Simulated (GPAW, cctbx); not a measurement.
## Bonding in SrPb3 as X-rays see it

Question: by how much does bonding change the X-ray structure factors of SrPb3, and what does a routine refinement make of it?

The structure was built from the Cu3Au structure type, with a starting volume within about 10 % of a database entry's, and then relaxed; it need not be the stable form. All numbers below are calculated.

## 1. Find the equilibrium geometry

The density hangs on the geometry, so cell and atoms are relaxed first, with the symmetry held. The cutoff is set higher than for the density because stress converges slowly with plane waves.

Settings: GPAW 26.7.0, PBE, 570 eV, 4×4×4 k-points, Fermi–Dirac width 0.1 eV, BFGS to 0.03 eV/Å.

```text
cell
1.0
     5.109092912    0.000000000    0.000000000
     0.000000000    5.109092912    0.000000000
     0.000000000    0.000000000    5.109092912
Sr Pb
1 3
Direct
0.000000000 0.000000000 0.000000000
0.000000000 0.500000000 0.500000000
0.500000000 0.000000000 0.500000000
0.500000000 0.500000000 0.000000000
```

```console
$ OMP_NUM_THREADS=1 mpirun -n 4 gpaw python run.py > gpaw.log
```

```text
BFGS:    0      -14.480463        0.150294
BFGS:    1      -14.481376        0.139556
BFGS:    2      -14.486860        0.001606
cell  5.0709 5.0709 5.0709  90.00 90.00 90.00
volume 130.390 A^3, largest force 0.000 eV/A, largest stress 0.01 GPa
```

After 2 steps the volume has changed by -2.2 % and the energy by -0.006 eV; the largest stress left is 0.01 GPa. It took 41 s on 4 cores of Arm Neoverse N1 (shared host), peak memory 0.81 GiB.

Relaxed structure: Pm-3m (no. 221), a = 5.0709 Å, b = 5.0709 Å, c = 5.0709 Å, α = 90.00°, β = 90.00°, γ = 90.00°.

```
atom  mult.  x    y    z
 Pb1      3  0  1/2  1/2
 Sr1      1  0    0    0
```

## 2. The all-electron density

X-rays see the whole electron density, so the PAW density is rebuilt with its core regions. Subtracting spherical free atoms from the same code cancels the cores and leaves the deformation density Δρ, the part due to bonding.

Settings: PBE, 450 eV, 5×5×5 k-points, Fermi–Dirac width 0.1 eV; primitive cell of 4 atoms.

```console
$ OMP_NUM_THREADS=1 mpirun -n 4 gpaw python run.py > gpaw.log
```

```text
|iter:   1|       0s |  -14.367720 | +0.11 |       |
|iter:   2|       2s |  -14.439938 | -1.28 | -1.60 |
|iter:   3|       3s |  -14.382539 | -2.03 | -1.65 |
...
|iter:   7|       8s |  -14.356690c| -6.01 | -3.60 |
|iter:   8|       9s |  -14.356690c| -7.00 | -4.22c|
|iter:   9|      10s |  -14.356690c| -7.65c| -4.73c|
```

```text
grid (50, 50, 50)  electrons 284.000  moved by bonding 0.486 e
deformation density beyond 0.5 A of the nuclei: max 0.034, min -0.043 e/A^3
atom        x       y       z   Voronoi charge  moment
Pb1    0.0000  0.5000  0.5000     -0.029       0.00
Pb2    0.5000  0.0000  0.5000     -0.029       0.00
Pb3    0.5000  0.5000  0.0000     -0.029       0.00
Sr4    0.0000  0.0000  0.0000      0.088       0.00
mean inner potential of superposed free atoms 18.987 V
total magnetic moment 0.000 muB
```

Deformation density in a plane through the shortest contact of the Pb atom at the origin, in 0.01 e/Å³ (clipped at ±99); x from -1.6 to 5.2 Å, y from 2.4 down to -2.4 Å:

```text
  0   1   1   0  -1  -1  -1   0   0  -1  -1  -1   0   1   1   0
  0   1   1   1   1   0   0  -1  -1   0   0   1   1   1   1   0
  0   1   1   1   1   0   0  -1  -1   0   0   1   1   1   1   0
  0   1   1   0  -1  -1  -1   0   0  -1  -1  -1   0   1   1   0
  1   1  -1  -2  -2  -3  -1   0   0  -1  -3  -2  -2  -1   1   1
  1   0  -2   0  -3  -1  -1   0   0  -1  -1  -3   0  -2   0   1
  1   0  -1   .   .   0  -1   1   1  -1   0   .   .  -1   0   1
  0  -1  -2  -3   1  -2   0   1   1   0  -2   1  -3  -2  -1   0
  0  -1  -3  -2  -2  -1   1   1   1   1  -1  -2  -2  -3  -1   0
  0  -1  -1  -1   0   1   1   0   0   1   1   0  -1  -1  -1   0
 -1   0   0   1   1   1   1   0   0   1   1   1   1   0   0  -1
 -1   0   0   0   1   1   1   0   0   1   1   1   0   0   0  -1
  0  -1  -1  -1   0   1   1   0   0   1   1   0  -1  -1  -1   0
```

Atoms in or within 0.15 Å of the plane: Pb (0.0, 0.0), Pb (3.6, 0.0) Å. Dots mark points within about 0.45 Å of a nucleus; large values next to them are atomic features.

Pb gains most (-0.03 e) and Sr loses most (+0.09 e), as electronegativity suggests. Along the shortest contact from the Pb atom at the map's origin, Pb–Pb at 3.59 Å, Δρ is +0.01 e/Å³ at the midpoint: little piles up between the atoms, as is usual in a metallic crystal, which this run finds. At the midpoints of other shortest contacts it is 0.00 (Pb–Sr, 3.59 Å) e/Å³. Point values carry grid noise of about 0.01 e/Å³. The run needed 9 iterations, 19 s.

## 3. From the density to structure factors

The Fourier components of Δρ, added to those of the free atoms, give the static X-ray structure factors; the Mott–Bethe relation turns them into the Fourier components V of the potential that fast electrons feel.

```text
static structure factors of the conventional cell: F in electrons, V (Mott-Bethe) in volts
   h  k  l      d  |F| table  |F| free   |F| DFT   change   |V| free  |V| DFT  change %
   0  1  0  5.0709    43.192    43.040    42.979   -0.061     0.868    0.923      6.4
   0  1  1  3.5857    41.878    41.781    41.815    0.033     1.003    0.988     -1.5
   1  1  1  2.9277   247.056   246.934   246.825   -0.109    11.168   11.201      0.3
   0  2  0  2.5354   239.408   239.302   239.121   -0.182    10.100   10.141      0.4
   0  2  1  2.2678    38.750    38.744    38.662   -0.083     0.950    0.965      1.6
   1  2  1  2.0702    37.962    37.957    37.855   -0.102     0.910    0.926      1.7
   0  2  2  1.7928   216.571   216.538   216.542    0.003     7.622    7.622     -0.0
   1  2  2  1.6903    35.985    35.971    36.001    0.030     0.806    0.803     -0.4
   0  3  0  1.6903    35.985    35.971    35.970   -0.001     0.806    0.807      0.0
   0  3  1  1.6036    35.412    35.394    35.428    0.034     0.778    0.775     -0.4
   1  3  1  1.5289   204.111   204.087   204.102    0.015     6.567    6.565     -0.0
   2  2  2  1.4638   200.527   200.497   200.548    0.051     6.290    6.286     -0.1
   0  3  2  1.4064    33.862    33.835    33.888    0.053     0.707    0.703     -0.5
   1  3  2  1.3553    33.391    33.363    33.411    0.048     0.687    0.684     -0.5
```

The largest X-ray change is -0.18 e on 020, 0.1 % of |F|. For electrons V goes as (Z − F)/g², so a change of F counts against Z − F, which is small at low angle and wherever the atoms' terms cancel: |V| of 010 moves by +6.4 % (0.87 to 0.92 V) against -0.1 % in |F|. The tabulated Hartree–Fock atoms differ from the free DFT atoms by up to 0.15 e, so the choice of reference atom matters too.

## 4. What a spherical-atom refinement makes of it

Routine crystallography fits spherical atoms. To see the bias, intensities are simulated from tabulated atoms plus the DFT change ΔF, so that bonding alone can misfit (8408 reflections of the full sphere, merged to the counts below, to 0.4 Å, 1 % proportional noise plus counting noise, assumed isotropic U as listed, Δρ smeared by the mean U) and refined with cctbx over different ranges.

| range | data | R1 | GooF | U Pb1 (true 0.0055) | U Sr1 (true 0.0074) | largest shift (Å) | Δρ max, min (e/Å³) |
| --- | --- | --- | --- | --- | --- | --- | --- |
| all data | 259 | 0.0026 | 1.05 | 0.0055 | 0.0074 | 0.0000 | 0.31, -0.29 |
| low resolution, d > 0.84 | 41 | 0.0019 | 0.94 | 0.0055 | 0.0074 | 0.0000 | 0.10, -0.09 |
| high order, d < 0.75 | 206 | 0.0029 | 1.06 | 0.0055 | 0.0074 | 0.0000 | 0.28, -0.30 |
| occupancies free, d > 0.7 | 63 | 0.0019 | 1.01 | 0.0055 | 0.0074 | 0.0000 | 0.16, -0.13 |

With all data GooF is 1.05, so at this noise the bonding hardly shows; the top residual peak, near noise level, lies 1.51 Å from Sr and 2.07 Å from Pb. No U is off by more than 3 s.u. at low resolution. Symmetry fixes every coordinate, so the shifts are zero by construction. With Pb1 held at 1 and the scale free, the other occupancies refine to Sr1 1.001(0.002), within three s.u. of full.

## 5. Answer

Bonding moves 0.49 e in the primitive cell of SrPb3 and changes the structure factors of the conventional cell in the table above by at most 0.18 e (020, 0.1 %), and among reflections above 2 % of the strongest by up to 0.3 % (121). The shortest bond, Pb–Pb, has Δρ = +0.01 e/Å³ at its midpoint, with no localised bond charge. With all data GooF is 1.05, so at this noise the bonding hardly shows. Limits: static density, frozen cores, no spin–orbit coupling.

[Outputs are excerpts: Python notices, other lines and further rows are left out; steps that failed or that the build refused (PBEsol, TPSS) are not shown.]

[Logs are printed without paths, hosts, clocks, repeated set-up lines and the standing remarks that a program may print on its own settings, such as how far it seeks lower states.]
